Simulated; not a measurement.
# Calculated records

### Random alloy of the diamond Si-C (dilute carbon) line, x = 0.0938 (64 atoms): geometry optimisation

The cell holds 64 atoms: 58 Si and 6 C. Its edges and angles: a = 10.538 Å, b = 10.502 Å, c = 10.520 Å, α = 90.0°, β = 90.0°, γ = 90.0°. It derives from Si (diamond Si-C (dilute carbon)) and C, repeated 2×2×2. diamond Si-C (dilute carbon): 64 atoms, 6 of 64 Si sites given to C at random, cell and internal coordinates interpolated linearly between the end members (Vegard's rule), displaced by a Gaussian of 0.02 Å. Lattice constants are starting values near those of PBE; then relaxed.

* method: Kohn-Sham DFT, PBE, PAW (set soft_2), plane waves (and 3 further levels or steps)
* program: unnamed code
* settings of one run: cutoff 420 eV, 2×2×2 k-mesh, Fermi-Dirac occupations, smearing width 0.025 eV, threads 4, repeats 1×1×1, PAW set soft 2
* cost: 7 runs, 15 min in all on 4 threads of Arm Neoverse V1, shared host (the runs of this entry)
* notes: Between filled and empty levels lie 0.295 eV (on the run’s k-points); a semilocal functional tends to put such gaps too low. The host structure and its lattice constant were typed by rule, without a check against the phase diagram.
* energy change in the relaxation: -191.3 meV/atom
* r.m.s. displacement: 0.229 Å
* largest displacement: 0.472 Å
* free energy per atom: -599.5903 eV/atom
* density: 2.426 g/cm³
* pressure: -0.003416 GPa
* r.m.s. force component: 0.0027 eV/Å
* spacing of highest filled and lowest empty level: 0.2954 eV
* wall time of the 7 DFT runs: 15 min

Relaxation lowers the energy by 191 meV/atom and moves atoms by 0.23 Å r.m.s.; the r.m.s. force component goes from 1.0 to 0.0027 eV/Å. Displacements are taken in the final cell, so they leave out its strain. By the final cutoffs 0 of 114 bonded pairs parted and 14 joined. The cell shrank by 1.7 % in volume.

[Hosts, paths, dates, database ids (printed as entryN), source tags and the programs' standing remarks are cut or masked in the printed files.]
